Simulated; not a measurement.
Entries from a set of simulations; values are calculated unless marked as measured.

**1T-CdClBr bilayer (AA) in a perpendicular field**

The cell holds 6 atoms: 2 Br, 2 Cd and 2 Cl. Cell: a = 3.926 Å, b = 3.926 Å, c = 27.120 Å, α = 90.0°, β = 90.0°, γ = 120.0°. Regions: layer 1: 1T-CdClBr, 3 atoms (1 Br, 1 Cd and 1 Cl); layer 2: 1T-CdClBr, 3 atoms (1 Br, 1 Cd and 1 Cl). Vacuum lies along c.

```xyz
6
Lattice="3.9265 0.0000 0.0000 -1.9632 3.4004 0.0000 0.0000 0.0000 27.1201" Properties=species:S:1:pos:R:3
Br    1.9632    1.1335    9.0000
Cd    0.0000    0.0000   10.6150
Cl    0.0000    2.2669   12.0271
Br    1.9632    1.1335   15.0901
Cd    0.0000    0.0000   16.6988
Cl    0.0000    2.2669   18.1201
```

```
method                                        : plane-wave DFT, PBE-D3(BJ), built-in PAW (and 10 further levels or steps)
program                                       : unnamed code
settings of one run                           : cutoff 420 eV, 12×12×1 k-mesh, smearing width 0.05 eV, 2 layers, stack 1T-CdClBr bilayer (AA), PAW set soft 2
cost                                          : 18 runs, 4.8 min in all on 4 threads of AMD EPYC 9R14 (Zen 4), shared host (the runs of this entry)
notes                                         : The program’s warnings: xc potential rough in thin density. Across the functionals the thickness runs from 8.33 to 8.69 Å; those runs use a coarser k-mesh, so they are to be compared with each other. Semilocal functionals give gaps that are too small, and excitons are not included. Spin-orbit coupling is left out, which matters for the bands of elements this heavy.
gap without field                             : 3.07 eV
ionisation energy, upper face                 : 7.46 eV
electron affinity, upper face                 : 4.39 eV
step between the vacuum levels                : 0.361 eV
equivalent conductor thickness, atoms held    : 8.59 Å
equivalent conductor thickness, atoms relaxed : 9.37 Å
equivalent conductor thickness, LDA           : 8.69 Å
equivalent conductor thickness, PBE           : 8.58 Å
equivalent conductor thickness, r2SCAN        : 8.38 Å
equivalent conductor thickness, HSE06         : 8.33 Å
```

The induced dipole equals that of a perfect conductor 8.59 Å thick, while the outer atoms lie 9.12 Å apart; an out-of-plane ε follows only once a thickness t is chosen, by 1 − 1/ε = 8.59 Å / t. The two faces differ: the vacuum level above lies 0.36 eV higher than the one below.

[Logs are printed without paths, hosts, clocks, repeated set-up lines and the standing remarks that a program may print on its own settings, such as how far it seeks lower states.]

[Hosts, paths, dates, database ids (printed as entryN), source tags and the programs' standing remarks are cut or masked in the printed files.]

[Maps of the electrostatic potential energy from the program leave out the sawtooth potential of an applied field or a dipole correction, so their vacuum need not be flat; planar profiles and work functions include it.]
